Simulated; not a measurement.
**armchair BAs nanoribbon (N = 3, H/H2 edges): bands by functional and under strain**

What gap, if any, does the armchair BAs nanoribbon (N = 3, H/H2 edges) have, and how does it change with the functional and under strain?

Program: an electronic-structure code. Level of theory: DFT PBE, plane waves, PAW; relaxation of a wire's period, in the first sound run; inputs show where later runs differ. Results are calculated unless marked as measured.

**1. The structure**

The cell holds 12 atoms: 3 B, 3 As and 6 H. Its edges and angles: a = 12.489 Å, b = 9.448 Å, c = 5.880 Å, α = 90.0°, β = 90.0°, γ = 90.0°. Vacuum lies along a and b. The structure's axis is c.

**2. Relaxing the period**

Band widths follow the bond lengths, so the wire is relaxed first. The atoms and the third cell vector are free; the box across stays fixed as vacuum. Moments are seeded so that a magnetic state can form if it lies lower. A Fermi-Dirac smearing is set since the result may be a metal. The pressure printed is a third of the stress's trace over the whole box, vacuum included; only the stress along the axis is relaxed.

The input, input.yaml:

```yaml
crystal:
  lattice:
    - [12.489, 0.0, 0.0]
    - [0.0, 9.448, 0.0]
    - [0.0, 0.0, 5.88]
  atoms:
    - { symbol: B, position: [0.384261198, 0.5, 0.0], spin: 0.5 }
    - { symbol: B, position: [0.656085971, 0.5, 0.0], spin: -0.5 }
    - { symbol: As, position: [0.384261198, 0.5, 0.333333333], spin: 0.5 }
    - { symbol: As, position: [0.656085971, 0.5, 0.333333333], spin: -0.5 }
    - { symbol: H, position: [0.719742894, 0.629551228, 0.411394558] }
    - { symbol: H, position: [0.719742894, 0.370448772, 0.411394558] }
    - { symbol: H, position: [0.280246617, 0.5, 0.460884354] }
    - { symbol: B, position: [0.520173585, 0.5, 0.5] }
    - { symbol: As, position: [0.520173585, 0.5, 0.833333333] }
    - { symbol: H, position: [0.304516686, 0.5, 0.902210884] }
    - { symbol: H, position: [0.705180853, 0.599915326, 0.939795918] }
    - { symbol: H, position: [0.705180853, 0.400084674, 0.939795918] }
magnetization:
  spin_polarized: true
kpoints:
  mp_grid: { grid: [1, 1, 14] }
scf:
  occupations: { method: fermi_dirac, width: 0.05 }
hamiltonian:
  xc: pbe
relax:
  cell: { fix: [a, b, alpha, beta, gamma] }
  max_steps: 60
```

Run with:

```
$ dft run input.yaml --threads 8 --pin off --max-ram 16384MiB --backend cpu --events-out ev --progress --plain --runs-dir out
```

Numbers of over 12 decimals in the logs are rounded to 6 here.

Log:

```text
Engine: dft, x86_64-unknown-linux-gnu
Pseudopotentials: kind: paw
Pseudopotential: B, paw, valence charge 3, recommended cutoff 420 eV (normal), B.paw
Pseudopotential: As, paw, valence charge 15, recommended cutoff 420 eV (normal), As.paw
Pseudopotential: H, paw, valence charge 1, recommended cutoff 420 eV (normal), H.paw
Functional definition: PBE
  parameter kappa = 0.804
  parameter beta = 0.066725
  exchange = pbe_x(kappa = kappa, mu = beta*pi^2/3)
  correlation = pbe_c(beta = beta)
Crystal: 12 atoms, lattice volume = 693.817 Å³
Basis set: ecut = 420 eV, 13561 PW (Γ), exchange–correlation on 180×128×80 points (8 copies of the dense FFT grid, shifted against one another)
Bands: 43, of which v1, the nominal top of the filled ones, is band 30 counted from 1 (29 counted from 0)
Symmetry: 2 space group operations
Space group: Pm (ITA 6), of the structure as read, at distance tolerance 8.9e-5 Å
Magnetic group: BNS 6.18 (UNI 25), of the structure as read, at distance tolerance 8.9e-5 Å
k-points: 8 of 14 (time reversal used)
Non-local potential: B, projectors of the file, l = 0: 2, l = 1: 2, l = 2: 1
Non-local potential: As, projectors of the file, l = 0: 2, l = 1: 2, l = 2: 3, l = 3: 1
Non-local potential: H, projectors of the file, l = 0: 2, l = 1: 1
PAW form: soft (Blöchl's): semilocal exchange-correlation on the pseudo side does not see the compensation charge
PAW one-centre angular grid: B, 110 points (default); XC on 64 Gauss nodes
PAW one-centre angular grid: As, 590 points (default); XC on 64 Gauss nodes
PAW one-centre angular grid: H, 110 points (default); XC on 64 Gauss nodes
Initial density: superposition of atomic densities (neutral atoms: chi_scale 0, normalization atom)
Starting moments: Σ|m| = 2 μB on 4 of 12 sites
Starting magnetic order: compensated ferrimagnet; no operation exchanges its spin sublattices
Initial wavefunctions: pseudopotential atomic-orbital guess
Functional: x = pbe(κ = 0.804, μ = 0.219515), c = pbe(β = 0.066725)
SCF iter   1: F=—  HF=-15133.804982 eV  |F-HF|=—  |Δ(HF+E_count)|=         —  Δρ=2.31e-2 (↑2.31e-2 ↓2.25e-2)  dr2=1.58e1  dr2_m=6.90e-1  M=0.049 μB ∫|m|=0.326 μB  β_m=0.30  ethr=3.10e-3  ⟨swp⟩=6.9  Hψ=3198  notcnv=0  defer=15
preconditioner: auto → none  [metal: Δε(μ)=0.062 eV  Ē_g=10.756 eV  σ=0.050 eV  W_gap=0.30  n_scr=72 (ndim 8)  ℏωp=7.4 eV  f_vac=0.673  D(μ)=0.76/eV (n_scr^D=0)  sad-step TF]
SCF iter   2: F=—  HF=-15131.146988 eV  |F-HF|=—  |Δ(HF+E_count)|=    2.66e0  Δρ=1.55e-2 (↑1.55e-2 ↓1.51e-2)  dr2=6.95e0  dr2_m=3.44e-1  M=0.003 μB ∫|m|=0.240 μB  β_m=0.30  ethr=3.10e-3  ⟨swp⟩=3.0  Hψ=1171  notcnv=0  defer=112
preconditioner: auto → Resta (q_TF=auto, 1.814 Å⁻¹)  ε∞=1.5  [insulator: Δε(μ)=0.396 eV  Ē_g=10.689 eV  σ=0.050 eV  W_gap=0.96  n_scr=72 (ndim 8)  ℏωp=7.5 eV  f_vac=0.669  D(μ)=0.07/eV (n_scr^D=0)  ε∞_Penn≈1.5  vacuum switching on, ρ_ref=8.3e-3 e/Å³]
spin=Collinear: Resta preconditioning applied to the charge; magnetization (m = ρ↑ − ρ↓) channel mixes plain (no charge-response kernel on spin).
SCF iter   3: F=—  HF=-15128.876566 eV  |F-HF|=—  |Δ(HF+E_count)|=    2.27e0  Δρ=6.75e-3 (↑6.63e-3 ↓6.75e-3)  dr2=8.36e-1  dr2_m=1.71e-1  M=0.000 μB ∫|m|=0.191 μB  β_m=0.30  ethr=3.10e-3  ⟨swp⟩=4.2  Hψ=1161  notcnv=0  defer=110
SCF iter   4: F=—  HF=-15128.630993 eV  |F-HF|=—  |Δ(HF+E_count)|=   2.46e-1  Δρ=4.25e-3 (↑4.08e-3 ↓4.25e-3)  dr2=1.50e-1  dr2_m=8.58e-2  M=0.000 μB ∫|m|=0.152 μB  β_m=0.30  ethr=1.39e-3  ⟨swp⟩=4.0  Hψ=1215  notcnv=0  defer=93
SCF iter   5: F=—  HF=-15128.616274 eV  |F-HF|=—  |Δ(HF+E_count)|=   1.47e-2  Δρ=2.75e-3 (↑2.75e-3 ↓2.68e-3)  dr2=1.79e-2  dr2_m=4.31e-2  M=0.000 μB ∫|m|=0.124 μB  β_m=0.30  ethr=2.50e-4  ⟨swp⟩=3.8  Hψ=1021  notcnv=0  defer=93
SCF iter   6: F=—  HF=-15128.624865 eV  |F-HF|=—  |Δ(HF+E_count)|=   8.59e-3  Δρ=1.90e-3 (↑1.87e-3 ↓1.90e-3)  dr2=2.59e-3  dr2_m=2.18e-2  M=0.000 μB ∫|m|=0.103 μB  β_m=0.30  ethr=2.99e-5  ⟨swp⟩=2.6  Hψ=931  notcnv=0  defer=93
Mixer restart at iter 6: flushing history
spin-set hold released at iteration 6 (site moments contracting): the magnetisation degrees of freedom join the quasi-Newton model from the next iteration; the mixer history was flushed
SCF iter   7: F=—  HF=-15128.628562 eV  |F-HF|=—  |Δ(HF+E_count)|=   3.70e-3  Δρ=1.34e-3 (↑1.34e-3 ↓1.34e-3)  dr2=8.75e-4  dr2_m=1.11e-2  M=0.000 μB ∫|m|=0.085 μB  β_m=0.65  ethr=4.32e-6  ⟨swp⟩=2.0  Hψ=734  notcnv=0  defer=93
SCF iter   8: F=—  HF=-15128.634204 eV  |F-HF|=—  |Δ(HF+E_count)|=   5.64e-3  Δρ=2.54e-4 (↑1.23e-4 ↓2.54e-4)  dr2=1.89e-3  dr2_m=8.74e-5  M=0.000 μB ∫|m|=0.030 μB  β_m=0.52  ethr=1.46e-6  ⟨swp⟩=3.8  Hψ=1331  notcnv=0  defer=93
SCF iter   9: F=—  HF=-15128.633816 eV  |F-HF|=—  |Δ(HF+E_count)|=   3.88e-4  Δρ=1.00e-4 (↑1.00e-4 ↓9.41e-5)  dr2=6.88e-6  dr2_m=5.88e-5  M=0.000 μB ∫|m|=0.026 μB  β_m=0.76  ethr=1.46e-6  ⟨swp⟩=2.1  Hψ=903  notcnv=0  defer=92
SCF iter  10: F=—  HF=-15128.634015 eV  |F-HF|=—  |Δ(HF+E_count)|=   1.99e-4  Δρ=4.61e-5 (↑4.61e-5 ↓4.50e-5)  dr2=8.36e-6  dr2_m=1.25e-5  M=0.000 μB ∫|m|=0.014 μB  β_m=0.88  ethr=1.15e-8  ⟨swp⟩=3.3  Hψ=1316  notcnv=0  defer=87
SCF iter  11: F=—  HF=-15128.634057 eV  |F-HF|=—  |Δ(HF+E_count)|=   4.17e-5  Δρ=2.57e-5 (↑2.57e-5 ↓2.39e-5)  dr2=3.24e-5  dr2_m=1.72e-6  M=0.000 μB ∫|m|=0.007 μB  β_m=0.69  ethr=1.15e-8  ⟨swp⟩=3.0  Hψ=1279  notcnv=0  defer=87
SCF iter  12: F=—  HF=-15128.634054 eV  |F-HF|=—  |Δ(HF+E_count)|=   2.63e-6  Δρ=1.07e-5 (↑9.88e-6 ↓1.07e-5)  dr2=1.90e-6  dr2_m=5.52e-7  M=0.000 μB ∫|m|=0.004 μB  β_m=0.65  ethr=1.15e-8  ⟨swp⟩=2.9  Hψ=1077  notcnv=0  defer=87
SCF iter  13: F=—  HF=-15128.634055 eV  |F-HF|=—  |Δ(HF+E_count)|=   9.14e-7  Δρ=7.20e-6 (↑6.43e-6 ↓7.20e-6)  dr2=7.52e-8  dr2_m=2.88e-7  M=0.000 μB ∫|m|=0.003 μB  β_m=0.82  ethr=1.67e-10  ⟨swp⟩=3.4  Hψ=2582  notcnv=0
SCF iter  14: F=—  HF=-15128.634056 eV  |F-HF|=—  |Δ(HF+E_count)|=   1.15e-6  Δρ=3.28e-6 (↑3.28e-6 ↓2.57e-6)  dr2=6.01e-8  dr2_m=4.91e-8  M=0.000 μB ∫|m|=0.001 μB  β_m=0.82  ethr=1.25e-10  ⟨swp⟩=5.0  Hψ=2126  notcnv=0
SCF iter  15: F=—  HF=-15128.634056 eV  |F-HF|=—  |Δ(HF+E_count)|=   1.95e-7  Δρ=1.01e-6 (↑1.01e-6 ↓1.01e-6)  dr2=1.29e-8  dr2_m=5.31e-9  M=0.000 μB ∫|m|=0.000 μB  β_m=0.78  ethr=1.00e-10  ⟨swp⟩=4.9  Hψ=1979  notcnv=0
SCF iter  16: F=—  HF=-15128.634056 eV  |F-HF|=—  |Δ(HF+E_count)|=   1.67e-8  Δρ=4.25e-7 (↑3.36e-7 ↓4.25e-7)  dr2=2.21e-9  dr2_m=7.55e-10  M=0.000 μB ∫|m|=0.000 μB  β_m=0.73  ethr=2.14e-11  ⟨swp⟩=4.0  Hψ=1891  notcnv=0
[...]
relax step   6: F+E_penalty+E_count = -15129.06502556 eV  Δ(F+E_penalty+E_count) = -9.273e-4 eV  max|allowed force component| = 9.857e-3 eV/Å  Δτ_max = 0.0265 Å  P = +0.007 GPa  Ω = 697.925 Å³  energy of the carried Pulay correction = -7.694e-4 eV  fix = [a, b, alpha, beta, gamma]  reactions: a +0.001, b +0.009 GPa; beta -0.002 GPa/rad  (9 SCF iters, accepted)
Initial wavefunctions: pseudopotential atomic-orbital guess (no wavefunctions were taken with the density)
iter 1 solved again at ethr=2.27e-7 eV; its pass at ethr=3.10e-3 eV (dr2=1.36e-4 eV) is discarded
SCF iter   1: F=—  HF=-15129.064904 eV  |F-HF|=—  |Δ(HF+E_count)|=         —  Δρ=1.36e-5 (↑1.36e-5 ↓1.36e-5)  dr2=1.79e-7  dr2_m=1.79e-11  M=-0.000 μB ∫|m|=0.000 μB  β_m=0.30  ethr=2.27e-7  ⟨swp⟩=4.1  Hψ=5218  notcnv=0
preconditioner: auto → Resta (q_TF=auto, 1.813 Å⁻¹)  ε∞=1.6  [insulator: Δε(μ)=0.807 eV  Ē_g=10.223 eV  σ=0.050 eV  W_gap=1.00  n_scr=72 (ndim 8)  ℏωp=7.7 eV  f_vac=0.716  D(μ)=0.00/eV (n_scr^D=0)  ε∞_Penn≈1.6  vacuum switching on, ρ_ref=7.6e-3 e/Å³]
spin=Collinear: Resta preconditioning applied to the charge; magnetization (m = ρ↑ − ρ↓) channel mixes plain (no charge-response kernel on spin).
SCF iter   2: F=—  HF=-15129.065350 eV  |F-HF|=—  |Δ(HF+E_count)|=   4.46e-4  Δρ=9.57e-6 (↑9.57e-6 ↓9.57e-6)  dr2=8.29e-8  dr2_m=1.11e-11  M=-0.000 μB ∫|m|=0.000 μB  β_m=0.56  ethr=2.98e-10  ⟨swp⟩=2.9  Hψ=1261  notcnv=0
SCF iter   3: F=—  HF=-15129.065866 eV  |F-HF|=—  |Δ(HF+E_count)|=   5.16e-4  Δρ=1.48e-6 (↑1.48e-6 ↓1.47e-6)  dr2=7.57e-9  dr2_m=1.36e-12  M=-0.000 μB ∫|m|=0.000 μB  β_m=0.56  ethr=1.38e-10  ⟨swp⟩=3.0  Hψ=1128  notcnv=0
SCF iter   4: F=—  HF=-15129.065890 eV  |F-HF|=—  |Δ(HF+E_count)|=   2.43e-5  Δρ=3.56e-7 (↑3.56e-7 ↓3.56e-7)  dr2=1.28e-9  dr2_m=4.21e-13  M=-0.000 μB ∫|m|=0.000 μB  β_m=0.67  ethr=1.26e-11  ⟨swp⟩=3.0  Hψ=1258  notcnv=0
SCF iter   5: F=—  HF=-15129.065893 eV  |F-HF|=—  |Δ(HF+E_count)|=   2.29e-6  Δρ=9.49e-8 (↑9.32e-8 ↓9.49e-8)  dr2=5.69e-10  dr2_m=8.07e-14  M=-0.000 μB ∫|m|=0.000 μB  β_m=0.61  ethr=2.13e-12  ⟨swp⟩=2.6  Hψ=1000  notcnv=0
iter 6 met the thresholds in force, and the SCF goes on: an eigenvalue changes by 0.18 meV, over its tolerance of 0.05 meV (output.eigenvalues, Limitations)
SCF iter   6: F=-15129.065893 eV  HF=-15129.065893 eV  |F-HF|=1.56e-8  |Δ(HF+E_count)|=   8.77e-8  Δρ=3.45e-8 (↑3.45e-8 ↓3.37e-8)  dr2=5.87e-11  dr2_m=2.90e-14  M=-0.000 μB ∫|m|=0.000 μB  β_m=0.58  ethr=1.00e-12  ⟨swp⟩=3.0  Hψ=2274  notcnv=0
SCF iter   7: F=-15129.065893 eV  HF=-15129.065893 eV  |F-HF|=1.46e-11  |Δ(HF+E_count)|=   1.56e-8  Δρ=1.13e-8 (↑1.11e-8 ↓1.13e-8)  dr2=4.07e-12  dr2_m=9.38e-15  M=-0.000 μB ∫|m|=0.000 μB  ethr=1.00e-12  ⟨swp⟩=2.9  Hψ=2047  notcnv=0
the starting moments were not kept: the SCF closed with an absolute magnetisation of 2.0e-7 μB, where they sum to 2 μB in size (4 sites). That is at most 0.1 of that sum. Measured as dr2_m measures the in/out step, that magnetisation stands 2.2e-15 eV from none, at or under the dr2_threshold of 1.2e-10 eV: it is no larger than a step whose dr2_m would equal this threshold.
SCF 7 converged in 7 iterations: F = -15129.065893 eV  dr2 = 4.07e-12
relax step   7: F+E_penalty+E_count = -15129.06589278 eV  Δ(F+E_penalty+E_count) = -8.672e-4 eV  max|allowed force component| = 9.858e-3 eV/Å  Δτ_max = 0.0000 Å  P = +0.008 GPa  Ω = 697.925 Å³  fix = [a, b, alpha, beta, gamma]  reactions: a +0.001, b +0.009 GPa; beta -0.001 GPa/rad  stress off target by 1.58e-2 GPa on what of the cell is left free  SCF on the basis re-selected at this cell (its energy is not comparable with the rows above)  (7 SCF iters)
basis re-selected at this cell: Δ(F+E_penalty+E_count) = -8.672e-4 eV, ΔP = +0.001 GPa vs the last step (what re-selecting the basis moved, of the pressure what is left beyond the Pulay correction that the steps carried, after the strain that the cell walked since its last selection, with what the two solves' SCF thresholds leave and, on support functions, any second-order correction that the steps lacked; it is no m [...]
SCF converged after 7 iterations
an eigenvalue changed by more than its tolerance at an iteration that met the thresholds in force, so the SCF went on 1 time: the last check found none over its tolerance
Magnetization: -0.0000 μB (30.0000 up, 30.0000 down)
Absolute magnetization: 0.0000 μB (∫|ρ↑−ρ↓|, with the PAW one-centre terms)
Spin contamination: 0.0000 ħ² per cell (⟨S²⟩ above its minimum at these occupations)
Per-site moments (μB) at R_I (Å): [(-5.698393759393433e-9, 0.492628), (7.613926847361175e-9, 0.497787), (-4.3461151808733375e-10, 0.619741), (2.8248935799873537e-10, 0.624676), (-6.287313126857686e-9, 0.624676), (-6.2873131340200394e-9, 0.624676), (7.49842823632555e-9, 0.619741), (7.368760072204729e-9, 0.792317), (-2.605568219360996e-9, 0.792317), (1.9313626694829905e-9, 0.492628), (-3.290998909974396e-9, 0.497787), (-3.2909988983651867e-9, 0.497787)]
Free energy (F): -15129.065893 eV
Harris-Foulkes:  -15129.065893 eV  (|F-HF|=1.46e-11)
Internal energy: -15129.065841 eV  (E = F + TS)
E sigma→0 (E₀):  -15129.065867 eV
Entropy (-TS):   -0.000052 eV (-0.004 meV/atom)
Fermi energy:    -2.109586 eV
--- Per-component energies (eV) ---
  E_band       = -1400.524850
  E_kinetic    = 528.914569
  E_local      = -17009.478934  (includes V_loc(G=0)·N_el)
  E_nonlocal   = -1962.979377
  E_hartree    = 8389.779876
  E_xc         = -382.044540
  E_vxc        = -413.725766  (∫ρ·V_xc dr)
  E_paw        = -5748.951857  (= ΣΔE_a)
  E_vpaw       = 677.192390  (= ΣTr[D̂ρ^β])
  E_aug_tail   = -0.007484  (compensation charges beyond the density's cutoff)
  E_ewald      = 1055.701905
  E_smearing   = -0.000052  (= −TS)
  E_closure    = 0.000000  (closes the sum)
  Σ components = -15129.065893   (vs F -15129.065893, Δ=0.00e0)
--- Forces (eV/Å), atoms counted from 1 ---
  atom   1  B      0.00245315     0.00000000    -0.00217457
  atom   2  B     -0.00175521     0.00000000    -0.00507146
  atom   3  As    -0.00562033     0.00000000    -0.00345193
  atom   4  As    -0.00431747     0.00000000     0.00647488
  atom   5  H      0.00053122     0.00154284    -0.00259111
  atom   6  H      0.00053122    -0.00154284    -0.00259111
  atom   7  H      0.00012936     0.00000000     0.00079490
  atom   8  B     -0.00521376     0.00000000     0.00630584
  atom   9  As     0.00985752     0.00000000     0.00179363
  atom  10  H      0.00269803     0.00000000    -0.00172135
  atom  11  H      0.00035275    -0.00314189     0.00111634
  atom  12  H      0.00035275     0.00314189     0.00111634
  max |Σ_I F_I| component: 7.75e-7 eV/Å
--- Stress (GPa, compression-positive) ---
        0.000531       0.000000       0.001306
        0.000000       0.008698       0.000000
        0.001306       0.000000       0.015753
  P = ⅓ Tr σ = 0.0083 GPa (0.083 kbar)
--- Relaxed structure (6 steps of the walk, 5 accepted, 1 SCFs on fresh bases) ---
  F+E_penalty+E_count = -15129.06589278 eV   max|allowed force component| = 9.858e-3 eV/Å   (the final SCF, on the basis selected at the relaxed cell)
  cell:  # Å, volume = 697.9252 Å³
    - [12.489, 0, 0]
    - [0, 9.448, 0]
    - [0, 0, 5.914818]
  atoms:
    - { symbol: B, position: [0.381984, 0.5, -0.00448622] }
    - { symbol: B, position: [0.666566, 0.5, -0.015516] }
    - { symbol: As, position: [0.385738, 0.5, 0.320894] }
    - { symbol: As, position: [0.652932, 0.5, 0.334159] }
    - { symbol: H, position: [0.717022, 0.620773, 0.434267] }
    - { symbol: H, position: [0.717022, 0.379227, 0.434267] }
    - { symbol: H, position: [0.280502, 0.5, 0.443961] }
    - { symbol: B, position: [0.512137, 0.5, 0.509484] }
    - { symbol: As, position: [0.517437, 0.5, 0.834029] }
    - { symbol: H, position: [0.297426, 0.5, 0.901228] }
    - { symbol: H, position: [0.713444, 0.607589, 0.936593] }
    - { symbol: H, position: [0.713444, 0.392411, 0.936593] }
```

Elapsed: 34 s, on 8 threads of Intel Xeon Platinum 8488C (Sapphire Rapids), shared host; peak memory 1.7 GiB; 4.1 min of CPU time.

Relaxation path:

```csv
step,energy less that of the first step (eV),largest force component (eV/Å),pressure (GPa),volume (Å³)
1,0.0000,1.5742,0.42,693.82
2,-0.3521,0.8177,0.16,695.19
3,-0.4243,0.2061,0.00,696.31
4,-0.4300,0.0562,0.01,697.30
5,-0.4294,0.1380,0.01,697.46
6,-0.4310,0.0099,0.01,697.93
7*,-0.4318,0.0099,0.01,697.93
```

Relaxation steps marked * repeat the geometry before them on a plane-wave basis chosen anew for their cell, so energy and pressure can jump there. Relaxation step 5 was tried and not accepted.

The run keeps the 2 symmetry operations that it works with, so distortions that break them were not tested.

```csv
cell as run,before,after,change
c (Å),5.880,5.915,+0.6 %
```

The atoms that moved most (Å, along periodic axes as changes of fractional coordinates times the final cell, across vacuum about the mean position):

```csv
atom,dx,dy,dz,length
H5,-0.034,-0.083,0.135,0.162
H6,-0.034,0.083,0.135,0.162
B2,0.131,0.000,-0.092,0.160
H11,0.103,0.072,-0.019,0.128
H12,0.103,-0.072,-0.019,0.128
B8,-0.100,0.000,0.056,0.115
H7,0.003,0.000,-0.100,0.100
H10,-0.089,0.000,-0.006,0.089
```

This step gave:

```
cell length along the wire : 5.915 Å
```

The cell's length comes to 5.915 Å with no moment.

(Part 1 of 4 ends here.)

[Logs are printed without paths, hosts, clocks, repeated set-up lines and the standing remarks that a program may print on its own settings, such as how far it seeks lower states.]

[Hosts, paths, dates, database ids (printed as entryN), source tags and the programs' standing remarks are cut or masked in the printed files.]
